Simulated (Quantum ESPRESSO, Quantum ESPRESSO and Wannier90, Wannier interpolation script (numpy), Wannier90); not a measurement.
## Turning the moments of 2H MoBr2 monolayer

Aim: see how the Hall vector of 2H MoBr2 monolayer follows the direction of the moments.

Method: PBE with U = 1 eV on Mo, plane waves, spinors with spin–orbit coupling; Wannier interpolation, in Quantum ESPRESSO and Wannier90.

Most raw output is cut from this account.

### Step 1. The structure

The cell holds 3 atoms: 1 Mo and 2 Br. Its edges and angles: a = 3.491 Å, b = 3.491 Å, c = 16.550 Å, α = 90.0°, β = 90.0°, γ = 120.0°. own sheet built from covalent radii, 13 A of vacuum; start for a relaxation. Vacuum lies along c.

 

### Step 2. Coarse relaxation

The built sheet is only a guess, so atoms and in-plane cell are relaxed first, cheaply: no spin–orbit coupling and a coarse mesh. The height of the cell is held.

Contents of relax.in:

```
&control
  calculation = 'vc-relax', prefix = 'w', outdir = './tmp', pseudo_dir = './pseudo', forc_conv_thr = 2e-03, etot_conv_thr = 1e-5, nstep = 45
/
&system
  ibrav = 0, nat = 3, ntyp = 2
  ecutwfc = 72
  occupations = 'smearing', smearing = 'fd', degauss = 0.003675
  nspin = 2
  starting_magnetization(1) = 0.214
/
&electrons
  conv_thr = 1e-09, mixing_beta = 0.4, electron_maxstep = 100
/
&ions
/
&cell
  cell_dofree = '2Dxy', press_conv_thr = 2.0
/
CELL_PARAMETERS angstrom
 3.4907600000 0.0000000000 0.0000000000
 -1.7453800000 3.0230870000 0.0000000000
 0.0000000000 0.0000000000 16.5500000000
ATOMIC_SPECIES
 Mo 1.0 Mo.upf
 Br 1.0 Br.upf
ATOMIC_POSITIONS crystal
 Mo 0.0000000000 0.0000000000 0.5000000000
 Br 0.3333333300 0.6666666700 0.6072145300
 Br 0.3333333300 0.6666666700 0.3927854700
K_POINTS automatic
 5 5 1 0 0 0
HUBBARD ortho-atomic
 U Mo-4d 1.0
```

Started as:

```sh
$ OMP_NUM_THREADS=1 mpirun -n 4 pw.x -nk 4 -in relax.in > relax.out
```

Elapsed: 3.3 min, on 4 MPI ranks of Arm Neoverse V1, shared host; 13 min of CPU time.

Over 10 geometries the lattice constant goes from 3.491 to 3.544 Å and the thickness between the outer atoms from 3.55 to 3.45 Å; the total force ends at 0.0067 eV/Å.

### Step 3. Relaxation

A finer mesh and a tighter force limit carry the relaxation on; a new start also renews the basis for the changed cell.

Contents of relax.in:

```
&control
  calculation = 'vc-relax', prefix = 'w', outdir = './tmp', pseudo_dir = './pseudo', forc_conv_thr = 4e-04, etot_conv_thr = 1e-5, nstep = 45
/
&system
  ibrav = 0, nat = 3, ntyp = 2
  ecutwfc = 72
  occupations = 'smearing', smearing = 'fd', degauss = 0.003675
  nspin = 2
  starting_magnetization(1) = 0.214
/
&electrons
  conv_thr = 1e-09, mixing_beta = 0.4, electron_maxstep = 100
/
&ions
/
&cell
  cell_dofree = '2Dxy', press_conv_thr = 0.5
/
CELL_PARAMETERS angstrom
 3.5437571937 0.0000000000 0.0000000000
 -1.7718785968 3.0689837546 0.0000000000
 0.0000000000 0.0000000000 16.5500000000
ATOMIC_SPECIES
 Mo 1.0 Mo.upf
 Br 1.0 Br.upf
ATOMIC_POSITIONS crystal
 Mo -0.0000000000 -0.0000000000 0.5000000000
 Br 0.3333333333 0.6666666667 0.6042960893
 Br 0.3333333333 0.6666666667 0.3957039107
K_POINTS automatic
 7 7 1 0 0 0
HUBBARD ortho-atomic
 U Mo-4d 1.0
```

Elapsed: 1.7 min, on 4 MPI ranks.

Over 3 geometries the lattice constant goes from 3.544 to 3.545 Å and the thickness between the outer atoms from 3.45 to 3.45 Å; the total force ends at 0.002 eV/Å.

### Step 4. The state with spin–orbit coupling, Quantum ESPRESSO

Without spin–orbit coupling the anomalous Hall conductivity of a collinear magnet vanishes, so the run uses two-component states. It also sets the energy scale for the windows of the Wannier step. With the coupling on, the direction of the moments lowers the symmetry and decides which components may be finite.

Starting order: parallel moments, majority spin along (0.00, 0.00, 1.00).

Contents of scf.in:

```
&control
  calculation = 'scf', prefix = 'w', outdir = './tmp', pseudo_dir = './pseudo'
/
&system
  ibrav = 0, nat = 3, ntyp = 2
  ecutwfc = 68
  occupations = 'smearing', smearing = 'gauss', degauss = 0.009996
  nbnd = 39
  noncolin = .true., lspinorb = .true.
  starting_magnetization(1) = 0.214, angle1(1) = 0.0000, angle2(1) = 0.0000
/
&electrons
  conv_thr = 1e-09, mixing_beta = 0.4, mixing_mode = 'TF', electron_maxstep = 100
/
CELL_PARAMETERS angstrom
 3.54451542 0.00000000 0.00000000
 -1.77225771 3.06964040 0.00000000
 0.00000000 0.00000000 16.55000000
ATOMIC_SPECIES
 Mo 1.0 Mo.upf
 Br 1.0 Br.upf
ATOMIC_POSITIONS crystal
 Mo 0.00000000 0.00000000 0.50000000
 Br 0.33333333 0.66666667 0.60430917
 Br 0.33333333 0.66666667 0.39569083
K_POINTS automatic
 7 7 1 0 0 0
HUBBARD ortho-atomic
 U Mo-4d 1.0
```

Started as:

```sh
$ OMP_NUM_THREADS=1 mpirun -n 4 pw.x -nk 4 -in scf.in > scf.out
```

Wall time 2.8 min (4 MPI ranks); 11 min of CPU time.

Read from the output:

| Item | Value |
| --- | --- |
| Fermi energy | 1.479 eV |
| magnetization | 0, 0, 2 μB |
| absolute magnetization | 2.04 μB |

The run ends ferromagnetic, in the typed pattern.

### Step 5. Non-self-consistent run

This interface needs every point of a uniform mesh, without symmetry, and many empty states for the outer window.

Contents of nscf.in:

```
&control
  calculation = 'nscf', prefix = 'w', outdir = './tmp', pseudo_dir = './pseudo', verbosity = 'low'
/
&system
  ibrav = 0, nat = 3, ntyp = 2
  ecutwfc = 68
  occupations = 'smearing', smearing = 'gauss', degauss = 0.009996
  nbnd = 102
  noncolin = .true., lspinorb = .true.
  starting_magnetization(1) = 0.214, angle1(1) = 0.0000, angle2(1) = 0.0000
  nosym = .true., noinv = .true.
/
&electrons
  conv_thr = 1e-09, mixing_beta = 0.4, mixing_mode = 'TF', electron_maxstep = 100, diago_full_acc = .true.
/
CELL_PARAMETERS angstrom
 3.54451542 0.00000000 0.00000000
 -1.77225771 3.06964040 0.00000000
 0.00000000 0.00000000 16.55000000
ATOMIC_SPECIES
 Mo 1.0 Mo.upf
 Br 1.0 Br.upf
ATOMIC_POSITIONS crystal
 Mo 0.00000000 0.00000000 0.50000000
 Br 0.33333333 0.66666667 0.60430917
 Br 0.33333333 0.66666667 0.39569083
K_POINTS crystal
25
 0.0000000000 0.0000000000 0.0000000000 0.04000000
 0.0000000000 0.2000000000 0.0000000000 0.04000000
 0.0000000000 0.4000000000 0.0000000000 0.04000000
 ... (the rest of the uniform mesh)
HUBBARD ortho-atomic
 U Mo-4d 1.0
```

Started as:

```sh
$ OMP_NUM_THREADS=1 mpirun -n 4 pw.x -nk 4 -in nscf.in > nscf.out
```

Elapsed: 9.1 min, on 4 MPI ranks.

### Step 6. The interface to Wannier90

Overlaps between neighbouring points give spreads and the position operator; the spin matrices serve the spin current.

Contents of pw2wan.in:

```
&inputpp
  outdir = './tmp', prefix = 'w', seedname = 'w'
  write_mmn = .true., write_amn = .true., write_spn = .true., spn_formatted = .true.
/
```

Started as:

```sh
$ OMP_NUM_THREADS=1 mpirun -n 4 pw2wannier90.x -in pw2wan.in > pw2wannier90.out
```

The job ended after 55 s (4 MPI ranks).

### Step 7. Wannier90

The subspace is chosen for smoothness across the zone with the frozen states kept; with no localisation steps the functions are the projections of the trial orbitals on that subspace.

Contents of w.win:

```
num_wann = 28
num_bands = 94
exclude_bands = 1-8
dis_win_max = 20.34
dis_froz_max = 3.45
dis_num_iter = 40
dis_conv_tol = 1e-7
dis_mix_ratio = 0.8
num_iter = 0
conv_tol = 1e-6
conv_window = 4
num_print_cycles = 50
guiding_centres = true
spinors = true
spn_formatted = true
write_u_matrices = true
begin projections
f=0.000000,0.000000,0.500000:s;d
f=0.333333,0.666667,0.604309:s;p
f=0.333333,0.666667,0.395691:s;p
end projections
begin unit_cell_cart
ang
 3.54451542 0.00000000 0.00000000
 -1.77225771 3.06964040 0.00000000
 0.00000000 0.00000000 16.55000000
end unit_cell_cart
begin atoms_frac
Mo 0.00000000 0.00000000 0.50000000
Br 0.33333333 0.66666667 0.60430917
Br 0.33333333 0.66666667 0.39569083
end atoms_frac
mp_grid = 5 5 1
begin kpoints
 0.0000000000 0.0000000000 0.0000000000
 0.0000000000 0.2000000000 0.0000000000
 0.0000000000 0.4000000000 0.0000000000
 ... (the rest of the uniform mesh)
end kpoints
```

Started as:

```sh
$ OMP_NUM_THREADS=1 mpirun -n 4 wannier90.x w > wannier90.out
```

Wannier90's subspace iteration was stopped at its cap, which is common practice; the check of the interpolation is the first test of the model.

This step gave:

| Item | Value |
| --- | --- |
| gauge-invariant spread | 34.50 Å² |
| diagonal spread | 0.05331 Å² |
| off-diagonal spread | 9.131 Å² |
| total spread | 43.69 Å² |

Interpolated by postw90 (geninterp) along a path through the zone, the model misses the run's bands near the Fermi energy by 20 meV r.m.s. (95 meV at most).

### Step 8. Berry-phase sums

Now the model is summed over the zone. Several meshes show the convergence; the finer ones use the symmetry of the state to skip equivalent points.

A script takes Wannier90's subspace and gauge as they are, with no iterations of its own, and reads the exact spin matrices. Pairs of states closer than 0.02 eV are damped in the spin and orbital sums (the key broadening serves the optics alone). Meshes are rounded to multiples of the Wannier mesh, and the results are averaged over the point group, which imposes its zeros and equalities. The cell holds 16.6 Å along the normal, vacuum included. Logs give S/cm of that cell; tables and results give the sheet's conductance, and components with a current or field along the normal have no meaning. The axis is that of the majority spin, which the programs print as a positive magnetization.

Contents of berry.in:

```
seed = w
model = wannier90
reduce_mesh = true
fermi_energy = 1.47868
temperature = 100
threads = 4
electrons = 20
moments = 0.000 0.000 1.558  -0.000 0.000 0.038  0.000 -0.000 0.038
meshes = 55 55 1  115 115 1  170 170 1
outer_window = -16.15 20.34
frozen_window = -16.15 3.45
broadening = 0.1
plane = -0.5 -0.5 -0.0  1 0 0  0 1 0
plane_points = 61
node_window = 0.2
node_mesh = 14
filled_bands = 20
```

Started as:

```sh
$ python berry.py berry.in
```

Wall time 9.9 s (4 threads); peak memory 0.19 GiB.

The model follows the run's bands within 1.5 eV of the Fermi energy to 20 meV r.m.s. and 95 meV at worst, inside the 50 and 400 meV that were set as limits.

On the meshes from coarse to fine the Hall conductance at 100 K reads -0.623, -0.624 and -0.624 e²/h. The last step changes it by under 1 %, so at the Fermi energy the sum has settled for this model.

On the meshes from coarse to fine the spin Hall component z:xy at 100 K reads 0.283, 0.283 and 0.284 (hbar/e) e²/h. The last step changes it by under 1 %, so at the Fermi energy the sum has settled for this model.

The flow of the hybrid Wannier centres of the lowest 20 bands gives Chern number 0; the Fermi energy cuts bands, so no quantised response follows.

T = 100 K, mesh [170, 170, 1]. The anomalous Hall conductivity, xy by shift of the Fermi energy, zero at the neutral filling:

```
shift of the Fermi energy (eV)  anomalous Hall conductivity, xy (e²/h)
                         -1.50                                       0
                         -1.40                                       0
                         -1.35                                       0
                         -1.25                                       0
                         -1.20                                  -0.001
                         -1.10                                  -0.019
                         -1.00                                  -0.025
                         -0.95                                  -0.051
                         -0.85                                   -0.04
                         -0.75                                  -0.038
                         -0.70                                   -0.29
                         -0.60                                   -1.78
                         -0.55                                   -1.39
                         -0.45                                   -1.02
                         -0.35                                   -0.65
                         -0.30                                   -0.27
                         -0.20                                  -0.151
                         -0.10                                  -0.097
                         -0.05                                   -0.35
                          0.00                                  -0.625
                          0.05                                   -0.76
                          0.10                                   -0.84
                          0.20                                   -0.59
                          0.30                                  -0.386
                          0.35                                  -0.338
                          0.45                                  -0.304
                          0.55                                  -0.334
                          0.60                                  -0.343
                          0.70                                  -0.863
                          0.75                                   -1.09
                          0.85                                   -1.44
                          0.95                                   -2.08
                          1.00                                  -0.421
                          1.10                                   0.927
                          1.20                                   0.615
                          1.25                                   0.287
                          1.35                                   0.106
                          1.40                                   0.081
                          1.50                                   0.053
```

T = 100 K, mesh [170, 170, 1]. Table of spin Hall conductivity, z:xy by shift of the Fermi energy, zero at the neutral filling:

shift of the Fermi energy (eV), spin Hall conductivity, z:xy ((hbar/e) e²/h) and a bar from the least value:
```
    -1.50       0.01 #####
    -1.40       0.01 #####
    -1.35       0.01 #####
    -1.25       0.01 #####
    -1.20       0.01 #####
    -1.10       0.00 #####
    -1.00      -0.03 ####
    -0.95      -0.05 ####
    -0.85      -0.05 ####
    -0.75      -0.04 ####
    -0.70       0.07 ######
    -0.60       0.76 #####################
    -0.55       0.56 ################
    -0.45       0.38 #############
    -0.35       0.18 #########
    -0.30      -0.02 ####
    -0.20      -0.08 ###
    -0.10      -0.02 ####
    -0.05       0.14 ########
     0.00       0.28 ###########
     0.05       0.35 ############
     0.10       0.39 #############
     0.20       0.27 ###########
     0.30       0.18 #########
     0.35       0.16 ########
     0.45       0.13 ########
     0.55       0.14 ########
     0.60       0.13 ########
     0.70       0.23 ##########
     0.75       0.35 ############
     0.85       1.11 ############################
     0.95       1.20 ##############################
     1.00       0.38 #############
     1.10      -0.23 
     1.20      -0.09 ###
     1.25       0.00 #####
     1.35       0.04 ######
     1.40       0.03 #####
     1.50       0.01 #####
```

### Step 9. The state with spin–orbit coupling, Quantum ESPRESSO

The moments are set along another axis, and the chain is run anew.

Starting order: parallel moments, majority spin along (1.00, 0.00, 0.00).

Changes to scf.in since step 4:

```diff
@@ -9,3 +9,3 @@
   noncolin = .true., lspinorb = .true.
-  starting_magnetization(1) = 0.214, angle1(1) = 0.0000, angle2(1) = 0.0000
+  starting_magnetization(1) = 0.214, angle1(1) = 90.0000, angle2(1) = 0.0000
 /
```

Started as:

```sh
$ OMP_NUM_THREADS=1 mpirun -n 4 pw.x -nk 4 -in scf.in > scf.out
```

Elapsed: 3.9 min, on 4 MPI ranks.

This step gave:

```
Fermi energy           : 1.490 eV
magnetization          : 1.99, 0, 0 μB
absolute magnetization : 2.03 μB
```

The run ends ferromagnetic, in the typed pattern.

### Step 10. Wannier90

Wannier90 is run for this member, with no localisation steps.

Changes to w.win since step 7:

```diff
@@ -3,3 +3,3 @@
 exclude_bands = 1-8
-dis_win_max = 20.34
+dis_win_max = 20.32
 dis_froz_max = 3.45
```

Started as:

```sh
$ OMP_NUM_THREADS=1 mpirun -n 4 wannier90.x w > wannier90.out
```

Wannier90's subspace iteration was stopped at its cap, which is common practice; the check of the interpolation is the first test of the model.

Numbers from this step:

* gauge-invariant spread: 34.49 Å²
* diagonal spread: 0.05105 Å²
* off-diagonal spread: 9.155 Å²
* total spread: 43.70 Å²

Interpolated by postw90 (geninterp) along a path through the zone, the model misses the run's bands near the Fermi energy by 15 meV r.m.s. (62 meV at most).

### Step 11. Sums over the zone

The same sums are made on Wannier90's model.

Contents of berry.in:

```
seed = w
model = wannier90
reduce_mesh = true
fermi_energy = 1.48956
temperature = 100
threads = 4
electrons = 20
moments = 1.556 -0.000 0.000  0.038 -0.000 0.000  0.038 -0.000 -0.000
meshes = 55 55 1  115 115 1  170 170 1
outer_window = -16.15 20.32
frozen_window = -16.15 3.45
broadening = 0.1
plane = -0.5 -0.5 -0.0  1 0 0  0 1 0
plane_points = 61
node_window = 0.2
node_mesh = 14
filled_bands = 20
```

Started as:

```sh
$ python berry.py berry.in
```

Wall time 13 s (4 threads); peak memory 0.19 GiB; 35 s of CPU time.

The model follows the run's bands within 1.5 eV of the Fermi energy to 15 meV r.m.s. and 62 meV at worst, inside the 50 and 400 meV that were set as limits.

The flow of the hybrid Wannier centres of the lowest 20 bands gives Chern number 0; the Fermi energy cuts bands, so no quantised response follows.

The magnetic point group allows no Hall current in the plane, so the Hall and Nernst sums vanish at every filling.

### Step 12. The runs together

```csv
run,"Hall conductance, xy (e²/h)","miss along the path near the Fermi energy, r.m.s. (eV)"
"spin along (0.00, 0.00, 1.00)",-0.624,0.0195
"spin along (1.00, 0.00, 0.00)",0,0.0147
```

```
                          run  least direct gap of the model (eV)  Chern number
spin along (0.00, 0.00, 1.00)                               0.361             0
spin along (1.00, 0.00, 0.00)                               0.426             0
```

### Step 13. Results

```json
{
  "Hall conductance, xy, spin along (0.00, 0.00, 1.00)": "-0.624 e²/h",
  "Hall conductance, xy, spin along (1.00, 0.00, 0.00)": "0 e²/h"
}
```

What this shows: The sheet's Hall conductance is -0.624 e²/h with the spin along the normal and 0 e²/h with it in the plane, where the symmetry of this direction forbids it at every filling. The Chern number of the lowest bands stays 0 over the series. The free energy is lowest for spin along (0.00, 0.00, 1.00), by 1.6 meV a cell; on these meshes that difference is a rough guide at best. Only the intrinsic part is computed; wherever there are carriers, scattering adds side-jump and skew parts of either sign. The typed magnetic state was kept; it was not shown to be the lowest, and a real sample may order otherwise.

[Logs and program files are shortened in this print: banners, set-up blocks, solver, clock and traceback lines can be left out without a mark of their own.]

[Logs are printed without paths, hosts, clocks, repeated set-up lines and the standing remarks that a program may print on its own settings, such as how far it seeks lower states.]

[Hosts, paths, dates, database ids (printed as entryN), source tags and the programs' standing remarks are cut or masked in the printed files.]

[Where a cell is said to come from a database of computed structures, the database is the Materials Project.]

[Lattice constants of own cells that a recipe calls measured were typed without a cited source.]

[This study's Quantum ESPRESSO runs used version 7.5.]
